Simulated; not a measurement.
# V(100) with 4 thermally displaced layers, 2x2: scattering by thermal displacements

How much do lattice vibrations at 300 K scatter the electrons of V? Layers with random displacements are laid between perfect leads, and the resistance is followed against their length.

Calculated with an electronic-structure code; plane-wave DFT, PBE, PAW files; ballistic transport by layer matching (Landauer), zero bias; PAW set soft_1.

Most raw output is cut from this account.

## 1. Set-up

The cell holds 56 atoms: 56 V. Its edges and angles: a = 6.052 Å, b = 6.052 Å, c = 21.182 Å, α = 90.0°, β = 90.0°, γ = 90.0°. It derives from V. Regions: lead, 40 atoms (40 V); scattering region, 16 atoms (16 V). The structure is stacked along c, and the current runs across the ab planes.

## 2. With 4 displaced layers

Each atom of 4 layers is moved at random, by amounts drawn from a normal law 0.0787 Å wide in each direction from the Debye model (380 K) at 300 K. The layers about the cell's end stay perfect and serve as the lead. Disorder leaves little or no symmetry, which makes such runs dear. Energies from -0.05 to 0.05 eV in steps of 0.05 eV are too few for the program's thermal sum, so it prints no conductance; for a metal the transmission near the Fermi level serves, at a fraction of the cost.

The input, input.yaml:

```yaml
crystal:
  lattice:
    - [6.052, 0.0, 0.0]
    - [0.0, 6.052, 0.0]
    - [0.0, 0.0, 21.182]
  atoms:
    - { symbol: V, position: [0.0, 0.0, 0.0357142857] }
    - { symbol: V, position: [0.0, 0.5, 0.0357142857] }
    - { symbol: V, position: [0.5, 0.0, 0.0357142857] }
    - { symbol: V, position: [0.5, 0.5, 0.0357142857] }
    - { symbol: V, position: [0.25, 0.25, 0.1071428571] }
    - { symbol: V, position: [0.25, 0.75, 0.1071428571] }
    - { symbol: V, position: [0.75, 0.25, 0.1071428571] }
    - { symbol: V, position: [0.75, 0.75, 0.1071428571] }
[... 44 atom lines left out ...]
    - { symbol: V, position: [0.25, 0.25, 0.9642857143] }
    - { symbol: V, position: [0.25, 0.75, 0.9642857143] }
    - { symbol: V, position: [0.75, 0.25, 0.9642857143] }
    - { symbol: V, position: [0.75, 0.75, 0.9642857143] }
kpoints:
  mp_grid: { grid: [4, 4, 1] }
hamiltonian:
  xc: pbe
  pseudopotentials: { kind: paw, paw: { folder: soft_1 } }
scf:
  occupations: { method: fermi_dirac, width: 0.1 }
output:
  transmission: { leads: [[0, 4]], kmesh: [8, 8], e_range: [-0.05, 0.05], de: 0.05 }
  write_potential: true
  write_density: true
  volumetric_format: npy
  elf: true
```

On the command line:

```console
$ dft run input.yaml --threads 4 --pin off --max-ram 15360MiB --backend cpu --events-out ev --progress --plain --runs-dir out
```

Run time: 11 min. Hardware: 4 threads of Arm Neoverse V2, shared host; peak memory 6.7 GiB; 38 min of CPU time.

This run has no spin polarisation, although V can carry a moment.

This step gave:

| Property | Result |
| --- | --- |
| free energy | -163095.6745 eV |
| energy at zero smearing | -163094.0409 eV |
| Fermi energy | 16.06 eV |
| cell area | 36.63 Å² |
| transmission per spin nearest the Fermi level | 7.188 |
| open channels per spin nearest the Fermi level | 10.05 |
| step of the lead's potential | 2.3 meV |

Per spin. Transmission, zone mean against energy, zero at the Fermi level:

```tsv
energy (eV)	transmission, zone mean
-0.0500	7.28
0.0000	7.19
0.0500	6.83
```

Per spin. Table of open channels, zone mean, lead by energy, zero at the Fermi level:

```tsv
energy (eV)	open channels, zone mean, lead
-0.0500	10.4
0.0000	10.0
0.0500	9.42
```

Transmission over k1 and k2. At 0.0000 eV from the Fermi level.

Values, 8 rows by 8 columns:
```
 4.5  2.5  5.9  8.4  8.6  8.5  5.2  2.2
 3.2  5.5  7.9  9.8 10.6  9.9  8.0  5.1
 4.2  8.1  9.7  9.8 10.0  9.8 10.1  8.1
 7.2  8.1 10.7 10.0 10.2 10.0 10.7  8.1
 4.2  8.1 10.1  9.8 10.0  9.8  9.7  8.1
 3.2  5.1  8.0  9.9 10.6  9.8  7.9  5.5
 4.5  2.2  5.2  8.5  8.6  8.4  5.9  2.5
 3.1  4.6  3.2  4.1  6.7  4.1  3.2  4.6
```
Columns: k1 (b1) from -0.5 to 0.375; rows upwards: k2 (b2) from -0.5 to 0.375.

Open channels over k1 and k2. At 0.0000 eV from the Fermi level.

Ten even steps from '_' (4.0) to '@' (14.0):
```
::__++%%%%%%++__
::++%%@@@@@@%%++
::%%@@######@@%%
**%%@@######@@%%
::%%@@######@@%%
::++%%@@@@@@%%++
::__++%%%%%%++__
__::::::**::::::
```
Columns: k1 (b1) from -0.5 to 0.375; rows upwards: k2 (b2) from -0.5 to 0.375.

Valence density in the ca plane at fractional y = 0.000, with atoms of V within 0.2 Å of it. It is the smooth field of the valence electrons, not physical close to the nuclei.

Ten even steps from '0' (0 e/Å³) to '9' (15 e/Å³), each cell a mean:
```
00266200001573000017940000037620000266100001
00011000000110000003310000002100000011000000
00000000000000000000000000000000000000000000
00000000000000000000000000000000000000000000
00000000000000000000000000000000000000000000
00000000000000000000000000001000000000000000
00133100000341000003420000025410000133100000
00288300001794000016951000049710000388200002
00266200001573000004630000025410000266100001
00011000000110000000100000000000000011000000
00000000000000000000000000000000000000000000
00000000000000000000000000000000000000000000
00000000000000000000000000000000000000000000
00000000000000000000000000000000000000000000
00133100000341000001100000013200000133100000
00289300001794000016730000038720000398200002
```
Columns run along c (16.0 Å, from fractional 0.12 to 0.88 of the cell), rows up along a (6.1 Å). Atoms in or near the plane, at fractional coordinates: V at (0.18, 0.00), V at (0.18, 0.50), V at (0.32, 0.00), V at (0.32, 0.50), V at (0.46, 0.97), V at (0.46, 0.51), V at (0.61, 0.99), V at (0.61, 0.52), V at (0.75, 0.00), V at (0.75, 0.50).

Electrostatic potential energy in the ca plane at fractional y = 0.000, with atoms of V within 0.2 Å of it. With pseudopotentials it is smooth inside the atoms' cores, unlike the true potential.

Ten even steps from '0' (-24 eV) to '9' (18 eV), each cell a mean:
```
96100069972000599710004999500017996000169971
98511489996213799830016999731148998411589985
99887899999878999985568999987789999878999999
99999999999999999999999999999999999999999999
99999999999999999999899999998899999999999999
99744799997546899985458999852369999744799997
97200279983001699840005999500028997200279983
96000059971000489820002899400017995000069970
96100069972000599830004899510028996000179971
98521489996213799973237999853479998411589985
99877899999878999998889999998899999877899999
99999999999999999999999999999999999999999999
99999999999999999999999999999999999999999999
99754799998546899997789999975689999745799997
97200279983001699951137999720038997200279983
96000059971000489710005999500006995000069960
```
Columns run along c (16.0 Å, from fractional 0.12 to 0.88 of the cell; values clipped at the 3rd and 97th percentile), rows up along a (6.1 Å). Atoms in or near the plane, at fractional coordinates: V at (0.18, 0.00), V at (0.18, 0.50), V at (0.32, 0.00), V at (0.32, 0.50), V at (0.46, 0.97), V at (0.46, 0.51), V at (0.61, 0.99), V at (0.61, 0.52), V at (0.75, 0.00), V at (0.75, 0.50).

ELF in the ca plane at fractional y = 0.000, with atoms of V within 0.2 Å of it. It is the smooth field of the valence electrons, not physical close to the nuclei.

Values, 9 rows by 16 columns, each cell a mean:
```
0.31 0.58 0.31 0.32 0.58 0.31 0.34 0.64 0.31 0.31 0.60 0.32 0.32 0.58 0.32 0.31
0.42 0.24 0.43 0.42 0.24 0.44 0.36 0.26 0.42 0.41 0.25 0.43 0.40 0.25 0.44 0.41
0.45 0.29 0.46 0.45 0.29 0.44 0.46 0.28 0.48 0.43 0.27 0.46 0.44 0.29 0.46 0.44
0.32 0.48 0.33 0.32 0.48 0.31 0.31 0.50 0.33 0.32 0.55 0.33 0.32 0.48 0.33 0.31
0.31 0.69 0.30 0.32 0.69 0.30 0.32 0.68 0.30 0.31 0.67 0.30 0.32 0.69 0.30 0.32
0.34 0.33 0.35 0.34 0.33 0.36 0.34 0.30 0.36 0.34 0.26 0.37 0.32 0.33 0.36 0.33
0.48 0.36 0.47 0.48 0.35 0.49 0.46 0.40 0.46 0.48 0.40 0.47 0.47 0.36 0.48 0.48
0.37 0.25 0.38 0.37 0.25 0.39 0.37 0.23 0.40 0.35 0.23 0.39 0.36 0.25 0.39 0.35
0.31 0.67 0.30 0.32 0.66 0.31 0.32 0.57 0.30 0.30 0.65 0.32 0.33 0.66 0.30 0.32
```
Columns run along c (16.0 Å, from fractional 0.12 to 0.88 of the cell), rows up along a (6.1 Å). Atoms in or near the plane, at fractional coordinates: V at (0.18, 0.00), V at (0.18, 0.50), V at (0.32, 0.00), V at (0.32, 0.50), V at (0.46, 0.97), V at (0.46, 0.51), V at (0.61, 0.99), V at (0.61, 0.52), V at (0.75, 0.00), V at (0.75, 0.50).

Over the solved energies the transmission per spin lies between 6.83 and 7.28, out of 9.96 channels of the lead on average (up to 10.4).

## 3. With 8 displaced layers

Each atom of 8 layers is moved at random, by amounts drawn from a normal law 0.0787 Å wide in each direction from the Debye model (380 K) at 300 K. A fresh draw is used; the growth of the resistance with length is what counts.

System of this step: V(100) with 8 thermally displaced layers, 2x2. The cell holds 72 atoms: 72 V. Its edges and angles: a = 6.052 Å, b = 6.052 Å, c = 27.234 Å, α = 90.0°, β = 90.0°, γ = 90.0°. It derives from V. Regions: lead, 40 atoms (40 V); scattering region, 32 atoms (32 V). The structure is stacked along c, and the current runs across the ab planes.

The input, input.yaml:

```yaml
crystal:
  lattice:
    - [6.052, 0.0, 0.0]
    - [0.0, 6.052, 0.0]
    - [0.0, 0.0, 27.234]
  atoms:
    - { symbol: V, position: [0.0, 0.0, 0.0277777778] }
    - { symbol: V, position: [0.0, 0.5, 0.0277777778] }
    - { symbol: V, position: [0.5, 0.0, 0.0277777778] }
    - { symbol: V, position: [0.5, 0.5, 0.0277777778] }
    - { symbol: V, position: [0.25, 0.25, 0.0833333333] }
    - { symbol: V, position: [0.25, 0.75, 0.0833333333] }
    - { symbol: V, position: [0.75, 0.25, 0.0833333333] }
    - { symbol: V, position: [0.75, 0.75, 0.0833333333] }
[... 60 atom lines left out ...]
    - { symbol: V, position: [0.25, 0.25, 0.9722222222] }
    - { symbol: V, position: [0.25, 0.75, 0.9722222222] }
    - { symbol: V, position: [0.75, 0.25, 0.9722222222] }
    - { symbol: V, position: [0.75, 0.75, 0.9722222222] }
kpoints:
  mp_grid: { grid: [4, 4, 1] }
hamiltonian:
  xc: pbe
  pseudopotentials: { kind: paw, paw: { folder: soft_1 } }
scf:
  occupations: { method: fermi_dirac, width: 0.1 }
output:
  transmission: { leads: [[0, 4]], kmesh: [8, 8], e_range: [-0.05, 0.05], de: 0.05 }
  write_potential: true
  write_density: true
  volumetric_format: npy
```

Run time: 16 min. Hardware: 4 threads; peak memory 9.7 GiB.

Numbers from this step:

```yaml
free_energy: -209693.6687 eV
energy_at_zero_smearing: -209691.6504 eV
fermi_energy: 16.07 eV
transmission_per_spin_nearest_the_fermi_level: 5.675
step_of_the_lead_s_potential: 0.9 meV
```

Per spin. The transmission, zone mean by energy, zero at the Fermi level:

```tsv
energy (eV)	transmission, zone mean
-0.0500	5.80
0.0000	5.67
0.0500	5.31
```

Over the solved energies the transmission per spin lies between 5.31 and 5.80, out of 9.90 channels of the lead on average (up to 10.4).

## 4. With 12 displaced layers

Each atom of 12 layers is moved at random, by amounts drawn from a normal law 0.0787 Å wide in each direction from the Debye model (380 K) at 300 K. A fresh draw is used; the growth of the resistance with length is what counts.

System of this step: V(100) with 12 thermally displaced layers, 2x2. The cell holds 88 atoms: 88 V. Cell: a = 6.052 Å, b = 6.052 Å, c = 33.286 Å, α = 90.0°, β = 90.0°, γ = 90.0°. It derives from V. Regions: lead, 40 atoms (40 V); scattering region, 48 atoms (48 V). The structure is stacked along c, and the current runs across the ab planes.

The input, input.yaml:

```yaml
crystal:
  lattice:
    - [6.052, 0.0, 0.0]
    - [0.0, 6.052, 0.0]
    - [0.0, 0.0, 33.286]
  atoms:
    - { symbol: V, position: [0.0, 0.0, 0.0227272727] }
    - { symbol: V, position: [0.0, 0.5, 0.0227272727] }
    - { symbol: V, position: [0.5, 0.0, 0.0227272727] }
    - { symbol: V, position: [0.5, 0.5, 0.0227272727] }
    - { symbol: V, position: [0.25, 0.25, 0.0681818182] }
    - { symbol: V, position: [0.25, 0.75, 0.0681818182] }
    - { symbol: V, position: [0.75, 0.25, 0.0681818182] }
    - { symbol: V, position: [0.75, 0.75, 0.0681818182] }
[... 76 atom lines left out ...]
    - { symbol: V, position: [0.25, 0.25, 0.9772727273] }
    - { symbol: V, position: [0.25, 0.75, 0.9772727273] }
    - { symbol: V, position: [0.75, 0.25, 0.9772727273] }
    - { symbol: V, position: [0.75, 0.75, 0.9772727273] }
kpoints:
  mp_grid: { grid: [4, 4, 1] }
hamiltonian:
  xc: pbe
  pseudopotentials: { kind: paw, paw: { folder: soft_1 } }
scf:
  occupations: { method: fermi_dirac, width: 0.1 }
output:
  transmission: { leads: [[0, 4]], kmesh: [8, 8], e_range: [-0.05, 0.05], de: 0.05 }
  write_potential: true
  write_density: true
  volumetric_format: npy
```

It took 24 min on 4 threads; peak memory 7.2 GiB.

Numbers from this step:

- free energy: -256290.7971 eV
- energy at zero smearing: -256288.3300 eV
- transmission per spin nearest the Fermi level: 4.492
- step of the lead's potential: 2.9 meV

Per spin. Transmission, zone mean against energy, zero at the Fermi level:

```tsv
energy (eV)	transmission, zone mean
-0.0500	4.57
0.0000	4.49
0.0500	4.28
```

Over the solved energies the transmission per spin lies between 4.28 and 4.57, out of 9.90 channels of the lead on average (up to 10.4).

## 5. Resistance against length

This step: plane-wave DFT, PBE, PAW files; ballistic transport by layer matching (Landauer), zero bias; resistivity from the slope of the area resistance; PAW set soft_1.

This step gave:

```
resistivity           : 32.59 µΩ cm
intercept             : -0.01282 fΩ m²
scatter about the fit : 0.009988 fΩ m²
```

Resistance, by row:

```tsv
run	length (Å)	T	channels N	RA (fΩ m²)
n4	6.052	7.099	9.964	0.1915
n8	12.1	5.594	9.901	0.3676
n12	18.16	4.445	9.901	0.586
```

Area resistance against length of the displaced region:

```tsv
length of the displaced region (Å)	area resistance (fΩ m²)
6.05	0.191
12.10	0.368
18.16	0.586
```

The area resistance goes from 0.19 to 0.59 fΩ m² between 6.1 and 18.2 Å, a slope of 33 µΩ cm.

By hand from the end points: (0.5860 − 0.1915) fΩ m² / (18.16 − 6.05) Å = 33 µΩ cm, since 1 fΩ m² per Å is 1000 µΩ cm.

## 6. What came out

| Item | Value |
| --- | --- |
| resistivity from the slope | 32.6 µΩ cm |
| area resistance over 6.05 Å | 0.191 fΩ m² |
| area resistance over 12.1 Å | 0.368 fΩ m² |
| area resistance over 18.2 Å | 0.586 fΩ m² |

What this shows: The slope gives 33 µΩ cm. The points scatter by 0.0100 fΩ m² about the line, with one random draw a length in a 2x2 cell, so the slope is a rough value. The mean square of the displacements drawn is 0.78, 0.99 and 1.2 of the nominal one at the three lengths; with each resistance scaled back by that, the slope is 21 µΩ cm, the value used below. Read with a model of isotropic scattering on a spherical Fermi surface and the lead's 2.1×10¹⁵ S/m², this slope means a mean free path near 18 Å; over these lengths the model's slope is 1.04 times its bulk resistivity, which would be 20 µΩ cm. Uncorrelated displacements put too much weight on short waves, which scatter strongly; with the sideways repeat of a small cell, one draw and three short lengths, the method is good to a factor of two or three. The measured value is 20.2 µΩ cm (CRC Handbook of Chemistry and Physics, 84th ed., 2003, Electrical Resistivity of Pure Metals); the scaled slope is 1.0 times that and the corrected value 0.99: fair for so small a cell.

[Logs are printed without paths, hosts, clocks, repeated set-up lines and the standing remarks that a program may print on its own settings, such as how far it seeks lower states.]

[Hosts, paths, dates, database ids (printed as entryN), source tags and the programs' standing remarks are cut or masked in the printed files.]
